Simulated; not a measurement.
Computed results, one entry a study.

```
! title: A hypothetical structure for Ta2Te2S
! method: DFT, PBE, plane-wave PAW, files of the set soft_1, scalar-relativistic, no spin, cell and ions relaxed at zero pressure; PAW set soft_1
! program: unnamed code
! settings: cutoff 420 eV, 8×8×8 k-mesh, Fermi-Dirac occupations, smearing width 0.05 eV, PAW set soft 1
! cost: 1 run, 39 s in all on 4 threads of Arm Neoverse V2, shared host (the runs of this entry)
! notes: Spin-orbit coupling is left out, which can matter for elements this heavy. The runs have no spin, and magnetism wasn’t tested.
! space group, relaxed: R-3m
! conventional cell: a = 3.800, b = 3.800, c = 29.934 Å; α = 90.0°, β = 90.0°, γ = 120.0°
! volume per atom: 24.96 Å³ (guess 27.01)
CELL_PARAMETERS angstrom
1.90009 1.09702 9.97812
-1.90009 1.09702 9.97812
0.00000 -2.19403 9.97812
ATOMIC_POSITIONS crystal
Ta 0.37189 0.37189 0.37189
Ta 0.62811 0.62811 0.62811
Te 0.76698 0.76698 0.76698
Te 0.23302 0.23302 0.23302
S 0.00000 0.00000 0.00000
```

[Logs are printed without paths, hosts, clocks, repeated set-up lines and the standing remarks that a program may print on its own settings, such as how far it seeks lower states.]

[Hosts, paths, dates, database ids (printed as entryN), source tags and the programs' standing remarks are cut or masked in the printed files.]
